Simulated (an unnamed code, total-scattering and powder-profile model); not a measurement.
## A powder scan of SiPb2C

Simulated profile: kinematic lines, pseudo-Voigt shape with a Gaussian part from the instrument and a Lorentzian part 0.9λ/(D cos θ) + 4ε tan θ from the sample; no absorption or asymmetry.

Set-up: X-rays of λ = 0.4959 Å; 2° to 25° in steps of 0.003°; instrument width H² = U tan²θ + V tan θ + W with U = 0.000512, V = -9.94e-05, W = 0.000234 deg²; strongest peak 10000 counts, Poisson noise, background 0.5 % of it at low angle. The phase is pure SiPb2C. A made-up structure: cell and coordinates come from a r2SCAN relaxation of a made-up starting structure. Peaks picked from the smoothed scan:

```csv
2θ (°),height,FWHM (°)
4.009,26.3,0.021
8.023,25.1,0.026
8.964,29.8,0.027
9.187,41.6,0.028
9.824,1.7,0.031
10.802,100.0,0.030
12.044,23.7,0.033
15.036,8.8,0.037
15.558,21.1,0.037
16.074,2.9,0.045
16.702,15.0,0.041
17.526,11.0,0.041
17.979,2.8,0.039
18.094,4.0,0.044
18.434,0.6,0.044
18.978,12.5,0.045
19.721,12.7,0.045
20.144,2.3,0.032
20.246,4.8,0.045
21.704,2.1,0.046
22.085,1.9,0.046
22.457,1.0,0.046
22.902,4.2,0.052
23.862,1.9,0.031
23.952,3.6,0.065
24.635,7.8,0.058
```

Picked widths are read at half the prominence, so those of peaks with close neighbours or at the end of the range are artefacts.

Q: What cell do the peaks give, and how far can it be trusted?

On hexagonal axes (1/d² = 4(h² + hk + k²)/(3a²) + l²/c²) the peaks free of neighbours at other d are 4.009° = 002, 8.023° = 004, 8.964° = 100, 9.187° = 101, 10.802° = 103, 15.036° = 106, 15.558° = 110, 16.702° = 107, 17.526° = 114, 17.979° = 200, 18.094° = 201, 18.978° = 203, 21.704° = 206, 22.085° = 1 0 10, 22.902° = 207, 24.635° = 213. Least squares on the picked positions gives a = 3.6639 Å, c = 14.1777 Å, r.m.s. 0.0016° in 2θ. The other picked peaks are weak, overlap or lie at the end of the range, and are left out of the fit.

The simulation used a = 3.6638 Å, c = 14.1770 Å in P6_3/mmc, with microstrain 0.001; 34 lines above 0.2 % of the strongest lie in the range and 26 maxima were picked. The fitted edges miss the true ones by up to 0.0006 Å.

In the true structure no condition holds for general hkl: the lattice is primitive. Further conditions: hhl: l=2n (conditions on zones mark glide planes, those on rows screw axes). Absences alone leave P31c, P-31c, P6_3mc, P-62c and P6_3/mmc; intensities must choose among them.

The run (unnamed code, cell relaxation, r2SCAN, SiPb2C, 8 atoms, k-mesh 9×9×2, cutoff 500 eV) took 63 s on 4 threads of Arm Neoverse N1, shared host.

[Logs are printed without paths, hosts, clocks, repeated set-up lines and the standing remarks that a program may print on its own settings, such as how far it seeks lower states.]

[A formula made up here can match a known compound.]
